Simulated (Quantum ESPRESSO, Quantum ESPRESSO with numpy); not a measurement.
# Band extrema and thermoelectric coefficients of GaN

Wanted: the gap, valleys, effective masses and constant-relaxation-time transport of GaN.

Calculated with Quantum ESPRESSO 7.5; DFT PBEsol, scalar-relativistic, plane waves, GBRV ultrasoft pseudopotentials.

Most raw output is cut from this account.

### 1. Set-up

Symmetry: F-43m, No. 216, cubic system. Conventional cell: a = 4.500 Å, b = 4.500 Å, c = 4.500 Å, α = 90.00°, β = 90.00°, γ = 90.00°. Nearest to Ga lie 4 N at 1.95 Å. N has 4 Ga at 1.95 Å nearest. Farther neighbours and most contacts between anions are not listed.

### 2. A first look on a coarse mesh

A cheap first run: it tells metal from semiconductor and sets the mesh and the occupations of what follows.

probe.in reads:

```
&CONTROL
  calculation = 'scf'
  prefix      = 'x'
  outdir      = './tmp'
  pseudo_dir  = './pseudo'
  tprnfor     = .true.
  tstress     = .true.
  verbosity   = 'high'
/
&SYSTEM
  ibrav       = 0
  nat         = 2
  ntyp        = 2
  ecutwfc     = 45.0
  ecutrho     = 270.0
  occupations = 'smearing'
  smearing    = 'gaussian'
  degauss     = 0.01
/
&ELECTRONS
  conv_thr         = 1.0d-07
  mixing_beta      = 0.7
  electron_maxstep = 100
/
ATOMIC_SPECIES
 Ga     69.7230  Ga.upf
 N      14.0070  N.upf
CELL_PARAMETERS angstrom
     0.000000000    2.250000000    2.250000000
     2.250000000    0.000000000    2.250000000
     2.250000000    2.250000000    0.000000000
ATOMIC_POSITIONS crystal
 Ga     0.000000000   0.000000000   0.000000000
 N      0.250000000   0.250000000   0.250000000
K_POINTS automatic
 8 8 8 0 0 0
```

Command:

```console
$ OMP_NUM_THREADS=1 mpirun -n 4 pw.x -nk 4 -in probe.in > probe.out
```

The job ended after 2.5 s (4 MPI ranks of Arm Neoverse V1, shared host; peak memory 0.08 GiB).

This step gave:

```
free energy                  : -5920.7751 eV
energy per atom              : -2960.3875 eV
volume per atom              : 11.39 Å³
pressure                     : -0.783 GPa
gap on the ground-state mesh : 1.714 eV
```

The cell starts near rest (-0.8 GPa), and the mesh shows a gap of 1.71 eV.

### 3. Relaxing the structure

Band edges move by tens of meV for each per cent of volume, so cell and ions are relaxed before anything is read from the bands.

relax.in reads:

```
&CONTROL
  calculation   = 'vc-relax'
  prefix        = 'x'
  outdir        = './tmp'
  pseudo_dir    = './pseudo'
  tprnfor       = .true.
  tstress       = .true.
  forc_conv_thr = 2.0d-05
  etot_conv_thr = 1.0d-07
  nstep         = 40
/
&SYSTEM
  ibrav       = 0
  nat         = 2
  ntyp        = 2
  ecutwfc     = 45.0
  ecutrho     = 270.0
  occupations = 'fixed'
  nbnd        = 14
/
&ELECTRONS
  conv_thr         = 1.0d-11
  mixing_beta      = 0.7
  electron_maxstep = 100
/
&IONS
/
&CELL
  press_conv_thr = 0.1
/
ATOMIC_SPECIES
 Ga     69.7230  Ga.upf
 N      14.0070  N.upf
CELL_PARAMETERS angstrom
     0.000000000    2.250000000    2.250000000
     2.250000000    0.000000000    2.250000000
     2.250000000    2.250000000    0.000000000
ATOMIC_POSITIONS crystal
 Ga     0.000000000   0.000000000   0.000000000
 N      0.250000000   0.250000000   0.250000000
K_POINTS automatic
 10 10 10 0 0 0
```

Command:

```console
$ OMP_NUM_THREADS=1 mpirun -n 4 pw.x -nk 4 -in relax.in > relax.out
```

Run time: 9.3 s. Hardware: 4 MPI ranks; peak memory 0.08 GiB.

Little changed from the start: no atom moved by 0.005 Å and no cell edge by 0.1 %.

Numbers from this step:

```yaml
free_energy: -5920.7753 eV
energy_per_atom: -2960.3876 eV
volume_per_atom: 11.36 Å³
pressure: -0.005 GPa
gap_on_the_ground_state_mesh: 1.732 eV
```

### 4. Ground state

The self-consistent density of the unstrained cell, on which its band runs build.

scf.in reads:

```
&CONTROL
  calculation = 'scf'
  prefix      = 'x'
  outdir      = './tmp'
  pseudo_dir  = './pseudo'
  tprnfor     = .true.
  tstress     = .true.
/
&SYSTEM
  ibrav       = 0
  nat         = 2
  ntyp        = 2
  ecutwfc     = 45.0
  ecutrho     = 270.0
  occupations = 'fixed'
  nbnd        = 14
/
&ELECTRONS
  conv_thr         = 1.0d-12
  mixing_beta      = 0.7
  electron_maxstep = 100
/
ATOMIC_SPECIES
 Ga     69.7230  Ga.upf
 N      14.0070  N.upf
CELL_PARAMETERS angstrom
     0.000000000    2.247900469    2.247900469
     2.247900469    0.000000000    2.247900469
     2.247900469    2.247900469    0.000000000
ATOMIC_POSITIONS crystal
 Ga     0.000000000   0.000000000   0.000000000
 N      0.250000000   0.250000000   0.250000000
K_POINTS automatic
 10 10 10 0 0 0
```

Command:

```console
$ OMP_NUM_THREADS=1 mpirun -n 4 pw.x -nk 4 -in scf.in > scf.out
```

Wall time 3.6 s (4 MPI ranks); peak memory 0.08 GiB.

Numbers from this step:

| Item | Value |
| --- | --- |
| pressure | -0.006000 GPa |

At this level the gap is 1.73 eV on the k-mesh of the self-consistent run, which can miss the band edges.

### 5. Bands over the whole zone

Transport needs the bands over the whole zone. They are solved at fixed density on 18×18×18 points, with empty bands.

nscf.in reads:

```
&CONTROL
  verbosity = 'high'
  calculation = 'nscf'
  prefix      = 'x'
  outdir      = './tmp'
  pseudo_dir  = './pseudo'
/
&SYSTEM
  nbnd = 20
  ibrav       = 0
  nat         = 2
  ntyp        = 2
  ecutwfc     = 45.0
  ecutrho     = 270.0
  occupations = 'fixed'
/
&ELECTRONS
  diago_full_acc = .true.
  diago_thr_init = 1.0d-9
  conv_thr         = 1.0d-12
  mixing_beta      = 0.7
  electron_maxstep = 100
/
ATOMIC_SPECIES
 Ga     69.7230  Ga.upf
 N      14.0070  N.upf
CELL_PARAMETERS angstrom
     0.000000000    2.247900469    2.247900469
     2.247900469    0.000000000    2.247900469
     2.247900469    2.247900469    0.000000000
ATOMIC_POSITIONS crystal
 Ga     0.000000000   0.000000000   0.000000000
 N      0.250000000   0.250000000   0.250000000
K_POINTS automatic
 18 18 18 0 0 0
```

Command:

```console
$ OMP_NUM_THREADS=1 mpirun -n 4 pw.x -nk 4 -in nscf.in > nscf.out
```

Wall time 7.4 s (4 MPI ranks); peak memory 0.08 GiB.

Numbers from this step:

```
gap on the band mesh : 1.732 eV
```

### 6. Bands along a path

The levels are followed along a path through the zone.

A path through the symmetry points, for the eye.

bands.in, as its differences from nscf.in of step 5:

```diff
@@ -2,3 +2,3 @@
   verbosity = 'high'
-  calculation = 'nscf'
+  calculation = 'bands'
   prefix      = 'x'
@@ -33,3 +33,12 @@
  N      0.250000000   0.250000000   0.250000000
-K_POINTS automatic
- 18 18 18 0 0 0
+K_POINTS crystal
+ 50
+   0.000000000  0.000000000  0.000000000 1
+  -0.062500000 -0.062500000  0.000000000 1
+  -0.125000000 -0.125000000  0.000000000 1
+  -0.187500000 -0.187500000  0.000000000 1
+  -0.250000000 -0.250000000  0.000000000 1
+  -0.312500000 -0.312500000  0.000000000 1
+  -0.375000000 -0.375000000  0.000000000 1
+  -0.437500000 -0.437500000  0.000000000 1
+      [... 42 more points cut here ...]
```

Command:

```console
$ OMP_NUM_THREADS=1 mpirun -n 4 pw.x -nk 4 -in bands.in > bands.out
```

It took 2.5 s on 4 MPI ranks; peak memory 0.09 GiB.

Electronic bands along the path, in eV, zero at the Fermi or highest occupied level of the dense run; v1 is the highest filled band, c1 the lowest empty one:

```csv
point,v3,v2,v1,c1,c2
Γ,0.00,0.00,0.00,1.73,10.26
halfway,-3.44,-1.52,-1.52,4.53,7.36
X,-6.22,-2.76,-2.76,3.23,6.59
halfway,-6.12,-3.42,-2.62,3.83,7.06
U,-5.96,-4.35,-2.22,4.89,7.86
jump to K,-5.96,-4.35,-2.22,4.89,7.86
halfway,-4.23,-2.17,-0.55,5.22,8.45
Γ,0.00,0.00,0.00,1.73,10.26
halfway,-3.90,-0.53,-0.53,4.05,8.72
L,-7.16,-0.99,-0.99,4.61,8.66
halfway,-6.53,-3.06,-1.81,6.62,6.92
W,-5.78,-3.78,-3.73,6.13,8.42
halfway,-6.03,-3.29,-3.25,4.47,7.44
X,-6.22,-2.76,-2.76,3.23,6.59
```

The path shows a direct gap of 1.73 eV (valence top at Γ, conduction bottom at Γ).

### 7. Curvature at the band edges

Central differences along 13 directions give the curvature at each extremum. Two step lengths are used, which the caption names.

bands.in: that of step 6 with these lines changed.

```diff
@@ -34,11 +34,11 @@
 K_POINTS crystal
- 50
+ 106
    0.000000000  0.000000000  0.000000000 1
-  -0.062500000 -0.062500000  0.000000000 1
-  -0.125000000 -0.125000000  0.000000000 1
-  -0.187500000 -0.187500000  0.000000000 1
-  -0.250000000 -0.250000000  0.000000000 1
-  -0.312500000 -0.312500000  0.000000000 1
-  -0.375000000 -0.375000000  0.000000000 1
-  -0.437500000 -0.437500000  0.000000000 1
-      [... 42 more points cut here ...]
+   0.000000000  0.002862116  0.002862116 1
+   0.002862116  0.000000000  0.002862116 1
+   0.002862116  0.002862116  0.000000000 1
+   0.002023821  0.002023821  0.004047643 1
+  -0.002023821  0.002023821  0.000000000 1
+   0.002023821  0.004047643  0.002023821 1
+  -0.002023821  0.000000000  0.002023821 1
+      [... 98 more points cut here ...]
```

It took 3.6 s on 4 MPI ranks; peak memory 0.09 GiB; 14 s of CPU time.

Numbers from this step:

```yaml
gap: 1.732 eV
least_direct_gap_at_the_extrema: 1.732 eV
```

Principal masses from central differences at 0.008 and 0.03 1/Å; none where several bands meet, where no mass tensor could be fitted or where the gap at the point is too small for a parabola; 0.04 and 0.08 1/Å away from Γ, extrapolated to zero step, since the plane-wave count jumps with k. Band extrema:

```csv
band,point,k1,k2,k3,valleys in the zone,degeneracy,E - E_VBM (eV),direct gap there (eV),m1 (m_e),m2 (m_e),m3 (m_e),DOS mass of one valley (m_e),conductivity mass (m_e),non-parabolicity (1/eV)
conduction,Γ,0,0,0,1,1,1.732,1.732,0.157,0.157,0.157,0.157,0.157,-
valence,Γ,0,0,0,1,3,0,1.732,-,-,-,-,-,-
```

Cartesian directions of the cell. Directional masses, by row:

```csv
band,point,branch from the edge,offset from the edge (eV),m along 100 (m_e),m along 010 (m_e),m along 001 (m_e),m along 110 (m_e),m along 101 (m_e),m along 011 (m_e),m along 111 (m_e)
conduction,Γ,1,0,0.157,0.157,0.157,0.157,0.157,0.157,0.157
valence,Γ,1,0,0.863,0.863,0.863,5.18,5.18,5.18,1.94
valence,Γ,2,0,0.863,0.863,0.863,0.863,0.863,0.863,1.94
valence,Γ,3,0,0.161,0.161,0.161,0.139,0.139,0.139,0.133
```

The band alignment (eV, zero at the valence-band maximum):

```csv
,energy (eV)
conduction Γ,1.73
valence Γ,0.00
valence Γ,0.00
valence Γ,0.00
```

The refined gap is 1.732 eV, within a few meV of the value on the ground-state mesh. The valence top is threefold here, which spin–orbit coupling would split.

### 8. Transport from the interpolated bands

Boltzmann transport with one relaxation time: doping only moves the chemical potential, and τ drops out of the Seebeck and Hall coefficients.

This step: DFT PBEsol, scalar-relativistic, plane waves, GBRV ultrasoft pseudopotentials (Quantum ESPRESSO with numpy post-processing).

Numbers from this step:

* hole density-of-states mass at 300 K: 2.7 m_e, all valleys
* electron density-of-states mass at 300 K: 0.167 m_e, all valleys; rough where light
* gap used: 1.732 eV

Rigid bands, constant relaxation time; rows that the mesh does not resolve are left out; x, y and z agree. Transport, by row:

```csv
T (K),"doping (cm^-3, + holes)",mu - E_VBM (eV),S x (uV/K),sigma/tau x (1/(Ω m s)),kappa_e/tau x (W/(m K s)),S² sigma/tau x (W/(m K² s)),"R_H, B along z (cm³/C)",Lorenz number (1e-8 V²/K²),conductivity mass (m_e),minority/majority carriers,mean S with tau ~ 1/DOS (uV/K)
300,-1.00e21,2.962,-10.7,6.26e19,4.58e14,7.14e9,-0.00615,2.44,0.45,2.00e-51,0.4
300,-3.00e20,2.434,-14.1,2.69e19,1.95e14,5.38e9,-0.0207,2.42,0.314,4.70e-42,-4.2
300,-1.00e20,2.127,-27.2,1.17e19,8.53e13,8.63e9,-0.0626,2.43,0.241,2.10e-36,-2.5
300,1.00e17,0.1813,842.5,3.02e15,1.65e10,2.14e9,70.1,1.82,0.935,1.50e-25,787.1
300,1.00e18,0.1217,644.1,3.02e16,1.65e11,1.25e10,7.01,1.82,0.934,1.50e-27,588.8
300,3.00e18,0.0931,549.6,9.05e16,4.95e11,2.73e10,2.33,1.82,0.934,1.70e-28,494.5
300,1.00e19,0.0615,446.2,3.02e17,1.65e12,6.02e10,0.698,1.82,0.932,1.50e-29,392
300,3.00e19,0.0317,352.5,9.11e17,4.97e12,1.13e11,0.23,1.82,0.928,1.60e-30,300.9
300,1.00e20,-0.0042,251.7,3.08e18,1.68e13,1.95e11,0.0671,1.82,0.915,1.20e-31,207.9
300,3.00e20,-0.0455,163.4,9.43e18,5.27e13,2.52e11,0.0212,1.86,0.896,7.90e-33,133.1
300,1.00e21,-0.1198,80.6,3.12e19,2.01e14,2.03e11,0.00598,2.15,0.902,1.30e-34,58.3
600,-3.00e20,2.428,-30.9,2.66e19,3.85e14,2.55e10,-0.0208,2.41,0.317,4.60e-21,-7.9
600,-1.00e20,2.119,-52.7,1.15e19,1.60e14,3.21e10,-0.0627,2.31,0.244,5.50e-18,-14.1
600,-3.00e19,1.912,-101.5,4.11e18,5.24e13,4.24e10,-0.21,2.12,0.205,9.90e-16,-47.9
600,-3.00e18,1.715,-263.5,4.54e17,5.08e12,3.16e10,-2.1,1.86,0.186,4.50e-13,-209.4
600,-1.00e18,1.652,-354.8,1.53e17,1.68e12,1.92e10,-6.29,1.83,0.185,4.60e-12,-300.7
600,-1.00e17,1.53,-551.6,1.53e16,1.67e11,4.66e9,-62.9,1.82,0.184,4.90e-10,-497.5
600,1.00e17,0.4209,922,3.08e15,3.21e10,2.62e9,62.4,1.74,0.916,4.90e-10,880.3
600,1.00e18,0.3018,723.6,3.08e16,3.21e11,1.61e10,6.24,1.74,0.915,4.90e-12,681.9
600,3.00e18,0.2449,628.9,9.23e16,9.62e11,3.65e10,2.08,1.74,0.915,5.40e-13,587.3
600,1.00e19,0.1823,525.3,3.08e17,3.21e12,8.49e10,0.623,1.74,0.915,4.90e-14,483.8
600,3.00e19,0.1245,430.9,9.24e17,9.66e12,1.72e11,0.207,1.74,0.915,5.30e-15,389.9
600,1.00e20,0.0588,328,3.08e18,3.26e13,3.32e11,0.0618,1.76,0.914,4.50e-16,288.4
600,3.00e20,-0.0076,235.9,9.25e18,1.00e14,5.15e11,0.0202,1.81,0.914,4.10e-17,199.2
600,1.00e21,-0.1029,142.7,3.04e19,3.61e14,6.19e11,0.00585,1.98,0.926,2.00e-18,109.9
900,-3.00e20,2.419,-46.4,2.64e19,5.61e14,5.67e10,-0.0209,2.36,0.321,6.20e-14,-11
900,-1.00e20,2.104,-78.6,1.12e19,2.24e14,6.94e10,-0.0632,2.22,0.251,1.10e-11,-27.6
900,-3.00e19,1.888,-141.6,3.93e18,7.11e13,7.89e10,-0.211,2.01,0.215,5.70e-10,-80.3
900,-1.00e19,1.758,-220,1.39e18,2.36e13,6.73e10,-0.633,1.89,0.203,9.20e-9,-156.6
900,-3.00e18,1.648,-317.2,4.27e17,7.05e12,4.29e10,-2.11,1.83,0.198,1.30e-7,-254.1
900,-1.00e18,1.558,-410,1.43e17,2.34e12,2.41e10,-6.33,1.82,0.197,1.20e-6,-346.9
900,-1.00e17,1.377,-607.4,1.44e16,2.36e11,5.30e9,-63.3,1.82,0.196,1.30e-4,-544.5
900,1.00e17,0.6805,969.7,3.03e15,5.74e10,2.85e9,59,2.11,0.931,1.30e-4,827
900,1.00e18,0.5019,772.6,3.02e16,4.84e11,1.81e10,5.92,1.78,0.932,1.30e-6,729.5
900,3.00e18,0.4166,678,9.08e16,1.45e12,4.17e10,1.97,1.78,0.932,1.40e-7,635.7
900,1.00e19,0.323,574.3,3.02e17,4.84e12,9.98e10,0.592,1.78,0.932,1.30e-8,532.2
900,3.00e19,0.237,479.8,9.07e17,1.45e13,2.09e11,0.197,1.78,0.932,1.40e-9,437.8
900,1.00e20,0.1408,376.7,3.02e18,4.87e13,4.29e11,0.0589,1.79,0.932,1.20e-10,335.2
900,3.00e20,0.0476,283.9,9.04e18,1.48e14,7.29e11,0.0195,1.82,0.935,1.20e-11,243.3
900,1.00e21,-0.0733,187.1,2.98e19,5.16e14,1.04e12,0.00568,1.93,0.946,7.60e-13,148.8
```

Mean of the diagonal. Seebeck coefficient against p-type doping:

```csv
p-type doping (cm^-3),300 K (μV/K),600 K (μV/K),900 K (μV/K)
1.0e17,842,922,970
1.0e18,644,724,773
3.0e18,550,629,678
1.0e19,446,525,574
3.0e19,352,431,480
1.0e20,252,328,377
3.0e20,163,236,284
1.0e21,80.6,143,187
```

Density of states against energy, zero at the valence-band maximum; read off at these points:

energy (eV), density of states (states/eV/cell) and a bar:
```
    -1.50       1.38 ############################
    -1.44       1.39 #############################
    -1.40       1.40 #############################
    -1.34       1.41 #############################
    -1.30       1.35 ############################
    -1.20       1.37 ############################
    -1.10       1.40 #############################
    -1.04       1.45 ##############################
    -1.00       1.38 ############################
    -0.90       1.07 ######################
    -0.80       0.85 ##################
    -0.70       0.78 ################
    -0.60       0.67 ##############
    -0.50       0.64 #############
    -0.40       0.52 ###########
    -0.30       0.45 #########
    -0.20       0.33 #######
    -0.10       0.24 #####
     0.00       0.02 
     0.10       0.00 
     0.20       0.00 
     0.30       0.00 
     0.40       0.00 
     0.50       0.00 
     0.60       0.00 
     0.70       0.00 
     0.80       0.00 
     0.90       0.00 
     1.00       0.00 
     1.10       0.00 
     1.20       0.00 
     1.30       0.00 
     1.40       0.00 
     1.50       0.00 
     1.60       0.00 
     1.70       0.00 
     1.80       0.00 
     1.90       0.00 
     2.00       0.01 
     2.10       0.01 
     2.20       0.01 
     2.30       0.01 
     2.40       0.02 
     2.50       0.02 
     2.60       0.03 #
     2.70       0.03 #
     2.80       0.04 #
     2.90       0.04 #
     3.00       0.04 #
     3.10       0.06 #
     3.20       0.06 #
```

Settings: bands on 18×18×18 points, 1247 star functions (5 a point), sums on 108×108×108; no shift of the gap.

The thermal density-of-states mass of electrons, 0.17 mₑ, agrees with 0.16 mₑ from the curvature and the valley count.

### 9. Results

* gap: 1.732 eV, direct
* valence-band maximum: Γ
* conduction-band minimum: Γ
* electron masses (mₑ): 0.157, 0.157, 0.157
* hole masses along [100], from the top branch down (mₑ): 0.863, 0.863, 0.161
* hole masses along [111], from the top branch down (mₑ): 1.94, 1.94, 0.133
* Seebeck coefficient at 300 K, p-type 1e19 cm⁻³ (x, y, z): 446, 446, 446 µV/K

What this shows: GaN has a direct gap of 1.73 eV at this level, from Γ to Γ, with conductivity masses of 0.16 mₑ (from the curvature) for electrons and 0.93 mₑ (thermal average) for holes. The conduction valley is nearly isotropic. The valence top is 3-fold degenerate, so holes have several branches whose masses depend on direction. Spin–orbit coupling, left out here, would split a branch off, which lowers the hole density of states and the p-type Seebeck coefficient. At 1e20 cm⁻³ and 300 K the power factor over τ is larger for holes, by a factor of 23; equal relaxation times are assumed, which favours heavy bands. In a two-band k·p picture mₑ/m* = 1 + E_P/E_g, which gives a Kane energy of 9 eV: the mass scales with the gap, so a level that opens the gap makes the electrons heavier. Between 1e17 and 1e18 cm⁻³ the Seebeck coefficient of holes falls by 198 µV/K, the (k/e) ln 10 = 198 µV/K a decade of a non-degenerate gas. Semilocal functionals usually give gaps that are too small, and light masses that are too light along with them. Spin–orbit coupling is left out, which can shift and split bands of the heavier elements.

[Launcher and loader lines and one remark on files are left out of these logs.]

[Logs are printed without paths, hosts, clocks, repeated set-up lines and the standing remarks that a program may print on its own settings, such as how far it seeks lower states.]

[Hosts, paths, dates, database ids (printed as entryN), source tags and the programs' standing remarks are cut or masked in the printed files.]
